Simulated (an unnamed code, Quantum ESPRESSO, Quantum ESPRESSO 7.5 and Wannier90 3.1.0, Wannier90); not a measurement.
# straight chain of alternating Ge and Si, spacing 2.27 Å: Wannier functions and conductance

Wanted: localised orbitals and the quantum conductance of this wire: straight chain of alternating Ge and Si, spacing 2.27 Å.

Program: Quantum ESPRESSO 7.5 and Wannier90 3.1.0. Level of theory: plane-wave DFT, PBE, GBRV ultrasoft pseudopotentials (cross-check by the unnamed code with PAW datasets). Results are calculated unless marked as measured.

## Step 1: Set-up

The cell holds 2 atoms: 1 Ge and 1 Si. Cell: a = 8.000 Å, b = 8.000 Å, c = 4.530 Å, α = 90.0°, β = 90.0°, γ = 90.0°. Vacuum lies along a and b. The structure's axis is c.

Structure file:

```cif
data_structure
_symmetry_space_group_name_H-M 'P 1'
_symmetry_Int_Tables_number 1
_cell_length_a 8.0000
_cell_length_b 8.0000
_cell_length_c 4.5302
_cell_angle_alpha 90.000
_cell_angle_beta 90.000
_cell_angle_gamma 90.000
_cell_volume 289.93
loop_
_atom_site_label
_atom_site_type_symbol
_atom_site_fract_x
_atom_site_fract_y
_atom_site_fract_z
_atom_site_occupancy
Ge1 Ge 0.00000 0.00000 0.00000 1
Si2 Si 0.00000 0.00000 0.50000 1
```

## Step 2: SCF with pw.x

Contents of scf.in:

```
&control
  prefix = 'scf'
  outdir = './out'
  pseudo_dir = './pseudo'
  calculation = 'scf'
  tprnfor = .true.
/
&system
  ibrav = 0
  nat = 2
  ntyp = 2
  ecutwfc = 34
  ecutrho = 170
  occupations = 'smearing'
  smearing = 'mv'
  degauss = 0.005
/
&electrons
  conv_thr = 1e-07
  mixing_beta = 0.4
  electron_maxstep = 120
  mixing_mode = 'local-TF'
/
ATOMIC_SPECIES
  Ge  72.6300  ge_pbe_v1.4.uspp.F.UPF
  Si  28.0850  si_pbe_v1.uspp.F.UPF
CELL_PARAMETERS angstrom
  8.00000000000000 0.00000000000000 0.00000000000000
  0.00000000000000 8.00000000000000 0.00000000000000
  0.00000000000000 0.00000000000000 4.53020000000000
ATOMIC_POSITIONS crystal
  Ge  0.000000000000 0.000000000000 0.000000000000
  Si  0.000000000000 0.000000000000 0.500000000000
K_POINTS automatic
  1 1 16 0 0 0
```

Command:

```
OMP_NUM_THREADS=1 mpirun -n 2 pw.x -nk 1 -in scf.in > scf.out
```

Log:

```text
Program PWSCF v.7.5 starts
[citation notice left out]

     Parallel version (MPI & OpenMP), running on       2 processor cores
     Number of MPI processes:                 2
     Threads/MPI process:                     1

     MPI processes distributed on     1 nodes
[...]
Current dimensions of program PWSCF are:
     Max number of different atomic species (ntypx) = 10
     Max number of k-points (npk) =  40000
     Max angular momentum in pseudopotentials (lmaxx) =  4
     Message from routine setup:
     using ibrav=0 with symmetry is DISCOURAGED, use correct ibrav instead

     R & G space division:  proc/nbgrp/npool/nimage =       2
     Subspace diagonalization in iterative solution of the eigenvalue problem:
     a serial algorithm will be used

     Parallelization info
     --------------------
     sticks:   dense  smooth     PW     G-vecs:    dense   smooth      PW
     Min        1546    1234    348                36626    26197    3928
     Max        1547    1235    349                36629    26198    3929
     Sum        3093    2469    697                73255    52395    7857

     Using Slab Decomposition

     bravais-lattice index     =            0
     lattice parameter (alat)  =      15.1178  a.u.
     unit-cell volume          =    1956.5635 (a.u.)^3
     number of atoms/cell      =            2
     number of atomic types    =            2
     number of electrons       =        18.00
     number of Kohn-Sham states=           13
     kinetic-energy cutoff     =      34.0000  Ry
     charge density cutoff     =     170.0000  Ry
     scf convergence threshold =      1.0E-07
     mixing beta               =       0.4000
     number of iterations used =            8  local-TF  mixing
     Exchange-correlation= SLA  PW   PBE  PBE
                           (   1   4   3   4   0   0   0)

     celldm(1)=  15.117809  celldm(2)=   0.000000  celldm(3)=   0.000000
     celldm(4)=   0.000000  celldm(5)=   0.000000  celldm(6)=   0.000000

     crystal axes: (cart. coord. in units of alat)
               a(1) = (   1.000000   0.000000   0.000000 )
               a(2) = (   0.000000   1.000000   0.000000 )
               a(3) = (   0.000000   0.000000   0.566275 )

     reciprocal axes: (cart. coord. in units 2 pi/alat)
               b(1) = (  1.000000  0.000000  0.000000 )
               b(2) = (  0.000000  1.000000  0.000000 )
               b(3) = (  0.000000  0.000000  1.765926 )

     PseudoPot. # 1 for Ge read from file:
     ./pseudo/ge_pbe_v1.4.uspp.F.UPF
     Pseudo is Ultrasoft + core correction, Zval = 14.0
     Generated by new atomic code, or converted to UPF format
     Using radial grid of  873 points,  6 beta functions with:
                l(1) =   0
                l(2) =   0
                l(3) =   1
                l(4) =   1
                l(5) =   2
                l(6) =   2
     Q(r) pseudized with  8 coefficients,  rinner =    1.400   1.400   1.400
                                                       1.400   1.400

     PseudoPot. # 2 for Si read from file:
     ./pseudo/si_pbe_v1.uspp.F.UPF
     Pseudo is Ultrasoft + core correction, Zval =  4.0
     Generated by new atomic code, or converted to UPF format
     Using radial grid of  899 points,  6 beta functions with:
                l(1) =   0
                l(2) =   0
                l(3) =   1
                l(4) =   1
                l(5) =   2
                l(6) =   2
     Q(r) pseudized with  8 coefficients,  rinner =    0.900   0.900   0.900
                                                       0.900   0.900

     atomic species   valence    mass     pseudopotential
     Ge               14.00    72.63000     Ge( 1.00)
     Si                4.00    28.08500     Si( 1.00)

     16 Sym. Ops., with inversion, found

   Cartesian axes

     site n.     atom                  positions (alat units)
         1        Ge     tau(   1) = (   0.0000000   0.0000000   0.0000000  )
         2        Si     tau(   2) = (   0.0000000   0.0000000   0.2831375  )

     number of k points=     9  Marzari-Vanderbilt smearing, width (Ry)=  0.0050
                       cart. coord. in units 2pi/alat
        k(    1) = (   0.0000000   0.0000000   0.0000000), wk =   0.1250000
        k(    2) = (   0.0000000   0.0000000   0.1103704), wk =   0.2500000
        k(    3) = (   0.0000000   0.0000000   0.2207408), wk =   0.2500000
        k(    4) = (   0.0000000   0.0000000   0.3311112), wk =   0.2500000
        k(    5) = (   0.0000000   0.0000000   0.4414816), wk =   0.2500000
        k(    6) = (   0.0000000   0.0000000   0.5518520), wk =   0.2500000
        k(    7) = (   0.0000000   0.0000000   0.6622224), wk =   0.2500000
        k(    8) = (   0.0000000   0.0000000   0.7725928), wk =   0.2500000
        k(    9) = (   0.0000000   0.0000000  -0.8829632), wk =   0.1250000

     Dense  grid:    73255 G-vectors     FFT dimensions: (  64,  64,  36)

     Smooth grid:    52395 G-vectors     FFT dimensions: (  60,  60,  32)

     Estimated max dynamical RAM per process >     136.52 MB

     Estimated total dynamical RAM >     273.04 MB

     Check: negative core charge=   -0.000001

     Initial potential from superposition of free atoms

     starting charge      17.9985, renormalised to      18.0000

     negative rho (up, down):  1.239E-05 0.000E+00
     Starting wfcs are   13 randomized atomic wfcs

     total cpu time spent up to now is        0.8 secs

     per-process dynamical memory:    32.2 Mb

     Self-consistent Calculation

     iteration #  1     ecut=    34.00 Ry     beta= 0.40
     Davidson diagonalization with overlap
     ethr =  1.00E-02,  avg # of iterations =  5.1

     Threshold (ethr) on eigenvalues was too large:
     Diagonalizing with lowered threshold

     Davidson diagonalization with overlap
     ethr =  1.88E-04,  avg # of iterations =  2.4

     negative rho (up, down):  2.125E-08 0.000E+00

     total cpu time spent up to now is        2.9 secs

     total energy              =    -222.98677083 Ry
     estimated scf accuracy    <       0.03633156 Ry

     iteration #  2     ecut=    34.00 Ry     beta= 0.40
[...]
total energy              =    -222.97856488 Ry
     estimated scf accuracy    <       0.01904250 Ry

     iteration #  3     ecut=    34.00 Ry     beta= 0.40
[...]
total energy              =    -222.98031964 Ry
     estimated scf accuracy    <       0.00165971 Ry

     iteration #  4     ecut=    34.00 Ry     beta= 0.40
[...]
total energy              =    -222.98043067 Ry
     estimated scf accuracy    <       0.00042581 Ry

     iteration #  5     ecut=    34.00 Ry     beta= 0.40
[...]
negative rho (up, down):  5.721E-05 0.000E+00

[...]
total energy              =    -222.98038502 Ry
     estimated scf accuracy    <       0.00029921 Ry

     iteration #  6     ecut=    34.00 Ry     beta= 0.40
[...]
negative rho (up, down):  3.585E-05 0.000E+00

[...]
total energy              =    -222.98045863 Ry
     estimated scf accuracy    <       0.00002810 Ry

     iteration #  7     ecut=    34.00 Ry     beta= 0.40
[...]
negative rho (up, down):  6.401E-06 0.000E+00

[...]
total energy              =    -222.98047363 Ry
     estimated scf accuracy    <       0.00001218 Ry

     iteration #  8     ecut=    34.00 Ry     beta= 0.40
[...]
negative rho (up, down):  3.266E-05 0.000E+00

[...]
total energy              =    -222.98047742 Ry
     estimated scf accuracy    <       0.00000023 Ry

     iteration #  9     ecut=    34.00 Ry     beta= 0.40
[...]
negative rho (up, down):  3.873E-05 0.000E+00

[...]
End of self-consistent calculation

          k = 0.0000 0.0000 0.0000 (  6475 PWs)   bands (ev):

   -27.6971 -27.6095 -27.6095 -27.5803 -27.5797 -13.0101  -6.6416  -5.1320
    -4.5037  -4.5037   0.3926   1.4365   1.4365

          k = 0.0000 0.0000 0.1104 (  6528 PWs)   bands (ev):

   -27.6971 -27.6098 -27.6098 -27.5806 -27.5801 -12.9837  -7.0108  -4.7136
    -4.4755  -4.4755   0.4203   1.2003   1.2004

          k = 0.0000 0.0000 0.2207 (  6512 PWs)   bands (ev):

   -27.6962 -27.6096 -27.6096 -27.5806 -27.5801 -12.9043  -7.6751  -4.3909
    -4.3909  -3.9018   0.5031   0.6694   0.6694

          k = 0.0000 0.0000 0.3311 (  6532 PWs)   bands (ev):

   -27.6953 -27.6098 -27.6098 -27.5806 -27.5802 -12.7725  -8.3614  -4.2502
    -4.2502  -2.9714   0.0492   0.0492   0.6406

          k = 0.0000 0.0000 0.4415 (  6556 PWs)   bands (ev):

   -27.6940 -27.6101 -27.6101 -27.5805 -27.5804 -12.5891  -9.0157  -4.0536
    -4.0536  -1.9796  -0.5765  -0.5765   0.8319

          k = 0.0000 0.0000 0.5519 (  6540 PWs)   bands (ev):

   -27.6927 -27.6100 -27.6100 -27.5805 -27.5804 -12.3568  -9.6208  -3.8014
    -3.8014  -1.1764  -1.1764  -0.9499   1.0748

[...]
the Fermi energy is    -3.1501 ev

!    total energy              =    -222.98047750 Ry
     estimated scf accuracy    <       0.00000005 Ry
     smearing contrib. (-TS)   =      -0.00038346 Ry
     internal energy E=F+TS    =    -222.98009404 Ry

     The total energy is F=E-TS. E is the sum of the following terms:
     one-electron contribution =    -279.40148214 Ry
     hartree contribution      =     147.33059316 Ry
     xc contribution           =     -62.25450659 Ry
     ewald contribution        =     -28.65469847 Ry

     convergence has been achieved in   9 iterations

     negative rho (up, down):  3.873E-05 0.000E+00

     Forces acting on atoms (cartesian axes, Ry/au):

     atom    1 type  1   force =     0.00000000    0.00000000    0.00000000
     atom    2 type  2   force =     0.00000000    0.00000000    0.00000000

     Total force =     0.000000     Total SCF correction =     0.000000

[...]
=------------------------------------------------------------------------------=
   JOB DONE.
=------------------------------------------------------------------------------=
```

Run time: 14 s. Hardware: 2 MPI ranks of Arm Neoverse V1, shared host; peak memory 0.35 GiB; 27 s of CPU time.

Numbers from this step:

```
free energy  : -3033.8039 eV
Fermi energy : -3.150 eV
```

The program's own clock; routines nest. Time by routine:

```
  routine  wall time (s)  calls
    PWSCF          12.97      1
electrons           11.8      1
  c_bands            4.5     10
  cegterg           4.24     90
    h_psi           3.61    338
 sum_band           3.58     10
     fftw           3.51   6928
 vloc_psi           3.22    338
     newd           2.51     10
  mix_rho           1.23     10
     ffts           0.68    964
 init_run           0.65      1
   forces           0.35      1
   calbec           0.29    464
```

The run needed 9 iterations to bring the estimated error under 1e-07 Ry.

## Step 3: Full uniform mesh without symmetry

Wannier90 needs the states on a whole uniform mesh, listed point by point, without symmetry.

nscf.in, as its differences from the input of step 2:

```diff
@@ -1,7 +1,6 @@
 &control
-  prefix = 'scf'
+  prefix = 'nscf'
   outdir = './out'
   pseudo_dir = './pseudo'
-  calculation = 'scf'
-  tprnfor = .true.
+  calculation = 'nscf'
 /
@@ -16,5 +15,8 @@
   degauss = 0.005
+  nosym = .true.
+  noinv = .true.
+  nbnd = 23
 /
 &electrons
-  conv_thr = 1e-07
+  conv_thr = 1e-09
   mixing_beta = 0.4
@@ -22,2 +24,3 @@
   mixing_mode = 'local-TF'
+  diago_full_acc = .true.
 /
@@ -33,3 +36,11 @@
   Si  0.000000000000 0.000000000000 0.500000000000
-K_POINTS automatic
-  1 1 16 0 0 0
+K_POINTS crystal
+8
+  0.0000000000 0.0000000000 0.0000000000 0.125
+  0.0000000000 0.0000000000 0.1250000000 0.125
+  0.0000000000 0.0000000000 0.2500000000 0.125
+  0.0000000000 0.0000000000 0.3750000000 0.125
+  0.0000000000 0.0000000000 0.5000000000 0.125
+  0.0000000000 0.0000000000 0.6250000000 0.125
+  0.0000000000 0.0000000000 0.7500000000 0.125
+  0.0000000000 0.0000000000 0.8750000000 0.125
```

Command:

```
cp -r out/scf.save out/nscf.save
cp out/scf.xml out/nscf.xml
OMP_NUM_THREADS=1 mpirun -n 2 pw.x -nk 1 -in nscf.in > nscf.out
```

Log:

```text
[banner, memory and clock lines left out]
Program PWSCF v.7.5 starts
[citation notice left out]

[...]
bravais-lattice index     =            0
     lattice parameter (alat)  =      15.1178  a.u.
     unit-cell volume          =    1956.5635 (a.u.)^3
     number of atoms/cell      =            2
     number of atomic types    =            2
     number of electrons       =        18.00
     number of Kohn-Sham states=           23
     kinetic-energy cutoff     =      34.0000  Ry
     charge density cutoff     =     170.0000  Ry
     Exchange-correlation= SLA  PW   PBE  PBE
                           (   1   4   3   4   0   0   0)

[...]
PseudoPot. # 1 for Ge read from file:
     ./pseudo/ge_pbe_v1.4.uspp.F.UPF
     Pseudo is Ultrasoft + core correction, Zval = 14.0
     Generated by new atomic code, or converted to UPF format
     Using radial grid of  873 points,  6 beta functions with:
                l(1) =   0
                l(2) =   0
                l(3) =   1
                l(4) =   1
                l(5) =   2
                l(6) =   2
     Q(r) pseudized with  8 coefficients,  rinner =    1.400   1.400   1.400
                                                       1.400   1.400

     PseudoPot. # 2 for Si read from file:
     ./pseudo/si_pbe_v1.uspp.F.UPF
     Pseudo is Ultrasoft + core correction, Zval =  4.0
     Generated by new atomic code, or converted to UPF format
     Using radial grid of  899 points,  6 beta functions with:
                l(1) =   0
                l(2) =   0
                l(3) =   1
                l(4) =   1
                l(5) =   2
                l(6) =   2
     Q(r) pseudized with  8 coefficients,  rinner =    0.900   0.900   0.900
                                                       0.900   0.900

     atomic species   valence    mass     pseudopotential
     Ge               14.00    72.63000     Ge( 1.00)
     Si                4.00    28.08500     Si( 1.00)

     No symmetry found

[...]
number of k points=     8  Marzari-Vanderbilt smearing, width (Ry)=  0.0050
[...]
Dense  grid:    73255 G-vectors     FFT dimensions: (  64,  64,  36)

     Smooth grid:    52395 G-vectors     FFT dimensions: (  60,  60,  32)

     Check: negative core charge=   -0.000001

     The potential is recalculated from file :
     ./out/nscf.save/charge-density

     negative rho (up, down):  3.873E-05 0.000E+00
     Starting wfcs are   13 randomized atomic wfcs +   10 random wfcs

     Band Structure Calculation
     Davidson diagonalization with overlap

     ethr =  5.56E-12,  avg # of iterations = 74.0

     End of band structure calculation

          k = 0.0000 0.0000 0.0000 (  6475 PWs)   bands (ev):

   -27.6956 -27.6081 -27.6081 -27.5792 -27.5786 -13.0095  -6.6409  -5.1314
    -4.5031  -4.5031   0.3942   1.4370   1.4370   1.8132   2.7691   3.3359
     3.3359   3.7607   4.1448   4.1448   5.8838   5.8838   6.0079

          k = 0.0000 0.0000 0.2207 (  6512 PWs)   bands (ev):

   -27.6947 -27.6083 -27.6083 -27.5795 -27.5790 -12.9037  -7.6744  -4.3904
    -4.3904  -3.9012   0.5046   0.6699   0.6699   1.9265   2.8808   3.4459
     3.4459   3.8613   5.1030   5.1030   6.0031   6.0031   6.0294

[...]
the Fermi energy is    -3.4615 ev
     (compare with:    -3.1501 eV, computed in scf)

[...]
```

The job ended after 12 s (2 MPI ranks; peak memory 0.15 GiB).

Read from the output:

* Fermi energy: -3.462 eV

The program's own clock; routines nest. Time by routine:

```
     routine  wall time (s)  calls
       PWSCF           11.6      1
   electrons          10.98      1
     c_bands          10.98      1
     cegterg          10.68     33
       h_psi           7.64    633
    vloc_psi           6.86    633
        fftw           6.28  12374
    init_run           0.44      1
h_psi:calbec           0.38    633
      calbec           0.38    633
  add_vuspsi           0.36    633
       s_psi           0.35    633
     cdiaghg           0.33    600
        newd           0.25      1
```

[end of part 1 of 5]

[Logs are printed without paths, hosts, clocks, repeated set-up lines and the standing remarks that a program may print on its own settings, such as how far it seeks lower states.]

[Hosts, paths, dates, database ids (printed as entryN), source tags and the programs' standing remarks are cut or masked in the printed files.]

[Maps of the electrostatic potential energy from the unnamed code leave out the sawtooth potential of an applied field or a dipole correction, so their vacuum need not be flat; planar profiles and work functions include it.]
